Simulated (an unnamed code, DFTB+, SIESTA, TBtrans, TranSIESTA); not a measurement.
# Transport through C5 chain between two Au chains

A study of how the conductance of C5 chain between two Au chains changes with the level of theory. The current runs along the third cell vector; the first and last atoms are layers of the leads.

Program: SIESTA 5.4.2, TranSIESTA 5.4.2, TBtrans 5.4.2, the unnamed code and DFTB+ 25.1. Level of theory: PBE, numerical atomic orbitals (DZP), PseudoDojo norm-conserving files converted to PSML; other levels are named step by step, in the first sound run; inputs show where later runs differ. Results are calculated unless marked as measured.

**1. The starting structure**

The cell holds 15 atoms: 10 Au and 5 C. Cell: a = 9.000 Å, b = 9.000 Å, c = 32.418 Å, α = 90.0°, β = 90.0°, γ = 90.0°. Regions: left electrode layer, 3 atoms (3 Au); scattering region, 9 atoms (4 Au and 5 C); right electrode layer, 3 atoms (3 Au). Vacuum lies along a and b. The structure's axis is c.

Coordinates:

```xyz
15
Lattice="9.0000 0.0000 0.0000 0.0000 9.0000 0.0000 0.0000 0.0000 32.4182" Properties=species:S:1:pos:R:3
Au    4.5000    4.5000    1.3000
Au    4.5000    4.5000    3.9000
Au    4.5000    4.5000    6.5000
Au    4.5000    4.5000    9.1000
Au    4.5000    4.5000   11.7000
C     4.5000    4.5000   13.6391
C     4.5000    4.5000   14.8691
C     4.5000    4.5000   16.2091
C     4.5000    4.5000   17.4391
C     4.5000    4.5000   18.7791
Au    4.5000    4.5000   20.7182
Au    4.5000    4.5000   23.3182
Au    4.5000    4.5000   25.9182
Au    4.5000    4.5000   28.5182
Au    4.5000    4.5000   31.1182
```

**2. One principal layer of the lead**

The half-infinite leads enter through self-energies, which come from the Hamiltonian of one bulk principal layer. This run also gives the lead's Fermi level, to which the junction is matched.

Input file ELEC.fdf:

```
SystemLabel ELEC
NumberOfAtoms 3
NumberOfSpecies 2
%block ChemicalSpeciesLabel
  1 79 Au
  2 6 C
%endblock ChemicalSpeciesLabel
LatticeConstant 1.0 Ang
%block LatticeVectors
  9.000000 0.000000 0.000000
  0.000000 9.000000 0.000000
  0.000000 0.000000 7.800000
%endblock LatticeVectors
AtomicCoordinatesFormat Ang
%block AtomicCoordinatesAndAtomicSpecies
  4.500000 4.500000 1.300000 1
  4.500000 4.500000 3.900000 1
  4.500000 4.500000 6.500000 1
%endblock AtomicCoordinatesAndAtomicSpecies
XC.Functional GGA
XC.Authors PBE
PAO.BasisSize DZP
PAO.EnergyShift 0.01 Ry
PAO.SplitNorm 0.15
Mesh.Cutoff 300 Ry
ElectronicTemperature 300 K
Spin non-polarized
MaxSCFIterations 200
SCF.MustConverge true
SCF.DM.Tolerance 0.0001
SCF.H.Tolerance 0.001 eV
SCF.Mixer.Method Pulay
SCF.Mixer.Weight 0.1
SCF.Mixer.History 10
WriteMullikenPop 1
%block kgrid.MonkhorstPack
  1 0 0 0.0
  0 1 0 0.0
  0 0 40 0.0
%endblock kgrid.MonkhorstPack
Diag.ParallelOverK true
TS.HS.Save true
```

The run is started by

```sh
OMP_NUM_THREADS=1 siesta ELEC.fdf > dzp.lead.out
```

The log of the run:

```text
[set-up: chosen lines alone; mixer, timer, moment and ruler lines and repeats of a warning are left out throughout]
                           *  WELCOME TO SIESTA  *
reinit: Reading from file ELEC.fdf
reinit: System Label: ELEC
Semicore shell(s) with  8 electrons included in the valence for Au
%block PAO.Basis                 # Define Basis set
# WARNING: This information might be incomplete!
Au                    5                    # Species label, number of l-shells
 n=5   0   1                         # n, l, Nzeta
   2.437
   1.000
 n=6   0   2                         # n, l, Nzeta
   6.130      4.444
   1.000      1.000
 n=5   1   1                         # n, l, Nzeta
   2.867
   1.000
 n=6   1   1                         # n, l, Nzeta
   6.130
   1.000
 n=5   2   2                         # n, l, Nzeta
   4.668      3.122
   1.000      1.000
C                     2                    # Species label, number of l-shells
 n=2   0   2                         # n, l, Nzeta
   4.484      3.048
   1.000      1.000
 n=2   1   2 P   1                   # n, l, Nzeta, Polarization, NzetaPol
   5.436      3.692
   1.000      1.000
%endblock PAO.Basis
siesta: System type = chain
initatomlists: Number of atoms, orbitals, and projectors:      3    57    75
redata: Spin configuration                          = none
redata: Mesh Cutoff                                 =   300.0000 Ry
redata: Max. number of SCF Iter                     =      200
Total number of electrons:    57.000000
siesta: k-grid: Number of k-points = 21
Attempting to read DM from file... Failed...
InitMesh: MESH = 96 x 96 x 90 = 829440
InitMesh: Mesh cutoff (required, used) =   300.000   314.456 Ry
[...]
iscf     Eharris(eV)        E_KS(eV)     FreeEng(eV)     dDmax    Ef(eV) dHmax(eV)
   scf:    1   -12036.651964   -12069.793322   -12069.800829  2.848698 -1.172447 18.650198
   scf:    2   -12085.591232   -12078.174065   -12078.185500  0.502005 -2.370874 13.210020
   scf:    3   -12088.149033   -12086.633896   -12086.642522  1.531197 -5.346109  0.903008
   scf:    4   -12086.679911   -12086.687091   -12086.702963  0.134596 -5.117429  0.356707
   scf:    5   -12086.693511   -12086.691547   -12086.706920  0.034864 -5.230341  0.045730
   scf:    6   -12086.691497   -12086.691522   -12086.706924  0.000491 -5.233473  0.051174
   scf:    7   -12086.691103   -12086.691398   -12086.707091  0.008852 -5.222882  0.012846
   scf:    8   -12086.691464   -12086.691432   -12086.707098  0.001050 -5.224969  0.005352
mix: Pulay -- inversion failed, > SVD [rank/size] 4 / 7
   scf:    9   -12086.691456   -12086.691444   -12086.707100  0.000310 -5.225494  0.002673
   scf:   10   -12086.691446   -12086.691445   -12086.707100  0.000037 -5.225559  0.002410
   scf:   11   -12086.691448   -12086.691447   -12086.707100  0.000043 -5.225630  0.002093
   scf:   12   -12086.691455   -12086.691451   -12086.707100  0.000134 -5.225811  0.001113
   scf:   13   -12086.691459   -12086.691455   -12086.707100  0.000148 -5.226106  0.000018
   scf:   14   -12086.691455   -12086.691455   -12086.707100  0.000002 -5.226103  0.000007
SCF Convergence by DM+H criterion
max |DM_out - DM_in|         :     0.0000015187
max |H_out - H_in|      (eV) :     0.0000069673
SCF cycle converged after 14 iterations
[...]
siesta: E_KS(eV) =           -12086.6915
[...]
Max    0.000000    constrained
[...]
siesta: Final energy (eV):
siesta:  Band Struct. =   -1935.835544
siesta:       Kinetic =    3495.393377
siesta:       Hartree =    8542.808916
siesta:         Edftu =       0.000000
siesta:       Eso     =       0.000000
siesta:    Ext. field =       0.000000
siesta:         Exch. =   -2005.524824
siesta:         Corr. =    -120.420155
siesta:     Bulk bias =       0.000000
siesta:   Exch.-corr. =   -2125.944979
siesta:  Ion-electron =  -20992.085600
siesta:       Ion-ion =   -1006.863170
siesta:       Ekinion =       0.000000
siesta: D3 dispersion =       0.000000
siesta:         Total =  -12086.691455
siesta:         Fermi =      -5.226103
[...]
WARNING: BASIS_ENTHALPY and BASIS_HARRIS_ENTHALPY files are deprecated. They will be removed in future releases.
[...]
Mulliken Atomic Populations:
Atom #   charge [q] valence [e]  Species
     1    -0.000000   19.000000  Au
     2    -0.000000   19.000000  Au
     3     0.000000   19.000000  Au
--------------------
 Total    -0.000000
[...]
InitMesh               1       0.067       0.067     0.31
[...]
Job completed
Job completed
```

Elapsed: 22 s, on 1 MPI rank of Intel Xeon Platinum 8259CL at 2.50GHz (Skylake/Cascade Lake), shared host; peak memory 0.27 GiB.

Numbers from this step:

* free energy: -12086.7071 eV
* Fermi energy: -5.226 eV
* orbitals: 57
* largest coupling past the next principal layer: 0 eV

SIESTA lists orbital radii in bohr. The longest on the lead's atoms, 6.13 bohr, is 3.24 Å, so two such orbitals overlap up to 6.49 Å; the nearest atoms of layers two apart are 10.40 Å apart. The projectors of the pseudopotentials let the Hamiltonian reach a little farther than the overlap.

A principal layer may touch only the next one. The stored Hamiltonian has no element past the next layer.

**3. The junction at zero bias, case PBE, DZP**

This step: PBE, numerical atomic orbitals (DZP), PseudoDojo norm-conserving files converted to PSML; open system by non-equilibrium Green functions (TranSIESTA 5.4.2).

The scattering region is made self-consistent with the leads attached; the density comes from a contour in the complex plane, and the charge is free to flow in or out.

Input file DEV.fdf:

```
SystemLabel DEV
NumberOfAtoms 15
NumberOfSpecies 2
%block ChemicalSpeciesLabel
  1 79 Au
  2 6 C
%endblock ChemicalSpeciesLabel
LatticeConstant 1.0 Ang
%block LatticeVectors
  9.000000 0.000000 0.000000
  0.000000 9.000000 0.000000
  0.000000 0.000000 32.418200
%endblock LatticeVectors
AtomicCoordinatesFormat Ang
%block AtomicCoordinatesAndAtomicSpecies
  4.500000 4.500000 1.300000 1
  4.500000 4.500000 3.900000 1
  4.500000 4.500000 6.500000 1
  4.500000 4.500000 9.100000 1
  4.500000 4.500000 11.700000 1
  4.500000 4.500000 13.639100 2
  4.500000 4.500000 14.869100 2
  4.500000 4.500000 16.209100 2
  4.500000 4.500000 17.439100 2
  4.500000 4.500000 18.779100 2
  4.500000 4.500000 20.718200 1
  4.500000 4.500000 23.318200 1
  4.500000 4.500000 25.918200 1
  4.500000 4.500000 28.518200 1
  4.500000 4.500000 31.118200 1
%endblock AtomicCoordinatesAndAtomicSpecies
XC.Functional GGA
XC.Authors PBE
PAO.BasisSize DZP
PAO.EnergyShift 0.01 Ry
PAO.SplitNorm 0.15
Mesh.Cutoff 300 Ry
ElectronicTemperature 300 K
Spin non-polarized
MaxSCFIterations 200
SCF.MustConverge true
SCF.DM.Tolerance 0.002
SCF.H.Tolerance 0.03 eV
TS.SCF.DM.Tolerance 0.0001
TS.SCF.H.Tolerance 2.205e-04 Ry
SCF.Mixer.Method Pulay
SCF.Mixer.Weight 0.1
SCF.Mixer.History 10
WriteMullikenPop 1
%block kgrid.MonkhorstPack
  1 0 0 0.0
  0 1 0 0.0
  0 0 5 0.0
%endblock kgrid.MonkhorstPack
%block TS.Elecs
  Left
  Right
%endblock TS.Elecs
%block TS.Elec.Left
  HS ELEC.TSHS
  chemical-potential Left
  semi-inf-direction -A3
  electrode-position 1
  bulk true
  Eta 0.0001 eV
  Out-of-core true
  tbt.Out-of-core false
%endblock TS.Elec.Left
%block TS.Elec.Right
  HS ELEC.TSHS
  chemical-potential Right
  semi-inf-direction +A3
  electrode-position end -1
  bulk true
  Eta 0.0001 eV
  Out-of-core true
  tbt.Out-of-core false
%endblock TS.Elec.Right
%block TS.ChemPots
  Left
  Right
%endblock TS.ChemPots
%block TS.ChemPot.Left
  mu V/2
  contour.eq
    begin
      C-Left
      T-Left
    end
%endblock TS.ChemPot.Left
%block TS.Contour.C-Left
  part circle
  from -130.0 eV + V/2 to -10 kT + V/2
  points 40
  method g-legendre
%endblock TS.Contour.C-Left
%block TS.Contour.T-Left
  part tail
  from prev to inf
  points 10
  method g-fermi
%endblock TS.Contour.T-Left
%block TS.ChemPot.Right
  mu -V/2
  contour.eq
    begin
      C-Right
      T-Right
    end
%endblock TS.ChemPot.Right
%block TS.Contour.C-Right
  part circle
  from -130.0 eV - V/2 to -10 kT - V/2
  points 40
  method g-legendre
%endblock TS.Contour.C-Right
%block TS.Contour.T-Right
  part tail
  from prev to inf
  points 10
  method g-fermi
%endblock TS.Contour.T-Right
TS.Elecs.Neglect.Principal true
TS.Contours.Eq.Pole 2.5 eV
%block TS.Contours.nEq
  neq
%endblock TS.Contours.nEq
%block TS.Contour.nEq.neq
  part line
  from -|V|/2 - 5 kT to |V|/2 + 5 kT
  delta 0.02 eV
  method mid-rule
%endblock TS.Contour.nEq.neq
Diag.ParallelOverK true
SaveElectrostaticPotential true
DM.UseSaveDM true
SolutionMethod transiesta
TS.Voltage 0 eV
TS.SCF.dQ.Converge false
TS.Contours.nEq.Eta 0.005 eV
```

The run is started by

```sh
OMP_NUM_THREADS=1 siesta DEV.fdf > dzp.scf0.out
```

The log of the run:

```text
[set-up: chosen lines alone; mixer, timer, moment and ruler lines and repeats of a warning are left out throughout]
                           *  WELCOME TO SIESTA  *
reinit: Reading from file DEV.fdf
reinit: System Label: DEV
Semicore shell(s) with  8 electrons included in the valence for Au
# WARNING: This information might be incomplete!
siesta: System type = chain
initatomlists: Number of atoms, orbitals, and projectors:     15   255   290
redata: Spin configuration                          = none
redata: Mesh Cutoff                                 =   300.0000 Ry
redata: Max. number of SCF Iter                     =      200
Total number of electrons:   210.000000
siesta: k-grid: Number of k-points = 3
ts: Voltage                                         =    0.0000 Volts
ts: Electronic temperature                          =  300.000000 K
ts: Solution method                                 =    BTD
ts:           >> Electrodes <<
ts: >> Left
ts:   Semi-infinite direction for electrode         = negative wrt. E3
ts:   Chemical shift                                =    0.000000 eV
ts:   Electronic temperature                        =  300.000000 K
ts:   Bulk H, S in electrode region                 =    T
ts: >> Right
ts:   Semi-infinite direction for electrode         = positive wrt. E3
ts:   Chemical shift                                =    0.000000 eV
ts:   Electronic temperature                        =  300.000000 K
ts:   Bulk H, S in electrode region                 =    T
ts:            >> Residual contour <<
ts:    Number of poles                              =   16
ts:          >> Equilibrium contour <<
 Left principal cell is perfect!
 Right principal cell is perfect!
Attempting to read DM, EDM from TSDE file... Failed...
Attempting to read DM from file... Failed...
transiesta: Initialization run using siesta
InitMesh: MESH = 96 x 96 x 360 = 3317760
InitMesh: Mesh cutoff (required, used) =   300.000   314.456 Ry
[...]
iscf     Eharris(eV)        E_KS(eV)     FreeEng(eV)     dDmax    Ef(eV) dHmax(eV)
   scf:    1   -40425.798213   -40877.789019   -40877.814959  2.863622 -1.546027 66.685652
   scf:    2   -40705.264930   -40970.766626   -40970.923535  1.222684 -1.105191 80.752926
   scf:    3   -41108.535985   -41078.825990   -41078.892136  0.553277 -2.871362 22.476582
   scf:    4   -41035.456244   -41072.826646   -41072.898443  0.490355 -3.423060 26.085513
   scf:    5   -41100.761050   -41093.090780   -41093.187538  0.516866 -4.094301 13.444938
   scf:    6   -41095.911194   -41096.233965   -41096.234906  0.819551 -4.619176 11.826169
   scf:    7   -41100.498197   -41098.779638   -41098.779799  0.263428 -5.069589  6.343834
   scf:    8   -41099.858933   -41099.550389   -41099.554978  0.119255 -5.269004  2.327361
   scf:    9   -41099.523547   -41099.621621   -41099.635225  0.053177 -5.273654  1.168578
   scf:   10   -41099.695717   -41099.690022   -41099.699249  0.053369 -5.258349  0.483604
   scf:   11   -41099.513779   -41099.645985   -41099.663257  0.035428 -5.301919  1.451525
   scf:   12   -41099.516909   -41099.669145   -41099.677750  0.018575 -5.292935  1.169096
   scf:   13   -41099.708464   -41099.708346   -41099.721680  0.027451 -5.316824  0.153863
   scf:   14   -41099.656770   -41099.691652   -41099.701522  0.015614 -5.291128  0.875933
   scf:   15   -41099.616732   -41099.690963   -41099.707728  0.012948 -5.316045  0.762369
   scf:   16   -41099.717402   -41099.708706   -41099.722949  0.003866 -5.312244  0.189251
   scf:   17   -41099.711481   -41099.710508   -41099.723948  0.001077 -5.312664  0.018102
SCF Convergence by DM+H criterion
max |DM_out - DM_in|         :     0.0010766242
max |H_out - H_in|      (eV) :     0.0181019396
SCF cycle converged after 17 iterations
[...]
*  WELCOME TO TRANSIESTA  *
[...]
transiesta: Charge distribution, target =    210.00000
Total charge                  [Q]  :    210.00000
Device                        [D]  :     95.62350
Left                          [E1] :    56.54090
Left                 / device [C1] :     0.40528
Right                         [E2] :    56.57009
Right                / device [C2] :     0.38901
Other                         [O]  :      0.47122
Excess charge                [dQ]  : -1.42109E-13
ts-q:         D        E1        C1        E2        C2         dQ
ts-q:    95.590    56.541     0.430    56.570     0.419  0.216E-01
[...]
iscf     Eharris(eV)        E_KS(eV)     FreeEng(eV)     dDmax    Ef(eV) dHmax(eV)
ts-scf:    1   -48497.718487   -48495.960582   -48495.960582  0.081240 -5.312664  0.428350
ts-q:    95.734    56.541     0.425    56.570     0.414  0.155E+00
ts-scf:    2   -48496.883068   -48496.448778   -48496.448778  0.018961 -5.312664  1.122762
ts-q:    95.627    56.541     0.425    56.570     0.413  0.465E-01
ts-scf:    3   -48495.235193   -48495.875853   -48495.875853  0.012247 -5.312664  0.299250
ts-q:    95.637    56.541     0.420    56.570     0.406  0.443E-01
ts-scf:    4   -48495.351985   -48495.615470   -48495.615470  0.009721 -5.312664  0.188914
ts-q:    95.631    56.541     0.416    56.570     0.401  0.295E-01
ts-scf:    5   -48495.096595   -48495.358637   -48495.358637  0.005351 -5.312664  0.077829
ts-q:    95.620    56.541     0.415    56.570     0.400  0.178E-01
ts-scf:    6   -48495.137140   -48495.249980   -48495.249980  0.001106 -5.312664  0.050859
ts-q:    95.625    56.541     0.415    56.570     0.400  0.213E-01
ts-scf:    7   -48495.232832   -48495.240876   -48495.240876  0.000918 -5.312664  0.007265
ts-q:    95.627    56.541     0.415    56.570     0.400  0.237E-01
ts-scf:    8   -48495.243310   -48495.241725   -48495.241725  0.001214 -5.312664  0.016324
ts-q:    95.624    56.541     0.415    56.570     0.400  0.209E-01
ts-scf:    9   -48495.199819   -48495.221225   -48495.221225  0.000297 -5.312664  0.013236
ts-q:    95.626    56.541     0.415    56.570     0.400  0.221E-01
ts-scf:   10   -48495.226350   -48495.223602   -48495.223602  0.000417 -5.312664  0.001928
ts-q:    95.626    56.541     0.415    56.570     0.400  0.229E-01
ts-scf:   11   -48495.231840   -48495.227602   -48495.227602  0.000280 -5.312664  0.003374
ts-q:    95.626    56.541     0.415    56.570     0.400  0.225E-01
ts-scf:   12   -48495.222719   -48495.225212   -48495.225212  0.000041 -5.312664  0.001095
SCF Convergence by DM+H criterion
max |DM_out - DM_in|         :     0.0000407527
max |H_out - H_in|      (eV) :     0.0010954974
     Q(TS) - Q(dev)          :     0.0225269709
SCF cycle converged after 12 iterations
[...]
siesta: E_KS(eV) =           -41100.7525
[...]
Max    7.964849    constrained
[...]
Max    7.964849    constrained
[...]
transiesta: Charge distribution, target =    210.00000
Total charge                  [Q]  :    210.02253
Device                        [D]  :     95.62608
Left                          [E1] :    56.54090
Left                 / device [C1] :     0.41451
Right                         [E2] :    56.57009
Right                / device [C2] :     0.39973
Other                         [O]  :      0.47122
Excess charge                [dQ]  :  2.25270E-02
[...]
siesta: Final energy (eV):
siesta:  Band Struct. =   -6814.525138
siesta:       Kinetic =   12161.211243
siesta:       Hartree =   30724.017327
siesta:         Edftu =       0.000000
siesta:       Eso     =       0.000000
siesta:    Ext. field =       0.000000
siesta:         Exch. =   -6940.696736
siesta:         Corr. =    -424.974829
siesta:     Bulk bias =       0.000000
siesta:   Exch.-corr. =   -7365.671564
siesta:  Ion-electron =  -75038.779773
siesta:       Ion-ion =   -1581.529710
siesta:       Ekinion =       0.000000
siesta: D3 dispersion =       0.000000
siesta:         Total =  -41100.752476
ts:         E-dN  =       0.000000
ts:     Band Stru =   -2942.160727
ts:       Kinetic =    5171.015298
ts:      Ion-elec =  -75443.056563
ts:         Total =  -48495.225212
siesta:         Fermi =      -5.312664
siesta: Atomic forces (eV/Ang):
siesta:      1    0.000000   -0.000000   -0.242530
siesta:      2   -0.000000   -0.000000    0.355344
siesta:      3   -0.000000   -0.000000    0.203441
siesta:      4   -0.000000   -0.000000   -0.107520
siesta:      5   -0.000000   -0.000000    0.457331
siesta:      6    0.000000    0.000000   -6.230515
siesta:      7    0.000000   -0.000000    5.921279
siesta:      8   -0.000000   -0.000000   -6.944503
siesta:      9   -0.000000    0.000000    7.964849
siesta:     10   -0.000000   -0.000000   -0.344351
siesta:     11    0.000000    0.000000   -0.527617
siesta:     12   -0.000000   -0.000000   -0.004489
siesta:     13    0.000000   -0.000000   -0.341527
siesta:     14   -0.000000   -0.000000   -0.411782
siesta:     15   -0.000000   -0.000000    0.250626
siesta: ----------------------------------------
siesta:    Tot   -0.000000   -0.000000   -0.001963
[...]
WARNING: BASIS_ENTHALPY and BASIS_HARRIS_ENTHALPY files are deprecated. They will be removed in future releases.
[...]
Mulliken Atomic Populations:
Atom #   charge [q] valence [e]  Species
     1     0.009701   18.990299  Au
     2    -0.035022   19.035022  Au
     3     0.041555   18.958445  Au
     4    -0.105475   19.105475  Au
     5     0.209804   18.790196  Au
     6    -0.153915    4.153915  C
     7    -0.013253    4.013253  C
     8     0.039507    3.960493  C
     9     0.007733    3.992267  C
    10    -0.145157    4.145157  C
    11     0.230467   18.769533  Au
    12    -0.102909   19.102909  Au
    13     0.020080   18.979920  Au
    14    -0.016087   19.016087  Au
    15    -0.009557   19.009557  Au
--------------------
 Total    -0.022527
[...]
dhscf: Vacuum level (max, mean) =    0.096278   -0.182785 eV
[...]
InitMesh               1       0.089       0.089     0.07
[...]
Job completed
Job completed
```

Wall time 2.1 min (1 MPI rank); peak memory 0.61 GiB.

This step gave:

- orbitals: 255
- excess charge of the open region: 0.0225 e

The open region is not held to a fixed charge; it ends 0.022 electron over neutrality, which is small. The largest force on an atom between the electrode layers and over 3 Å from them is 8.0 eV/Å, so this geometry lies far from its minimum at this level.

(Part 1 of 4 ends here.)

[Logs are printed without paths, hosts, clocks, repeated set-up lines and the standing remarks that a program may print on its own settings, such as how far it seeks lower states.]

[Hosts, paths, dates, database ids (printed as entryN), source tags and the programs' standing remarks are cut or masked in the printed files.]

[The hand estimate by Mott's formula is printed only where it lies within 25 % of the full integral.]
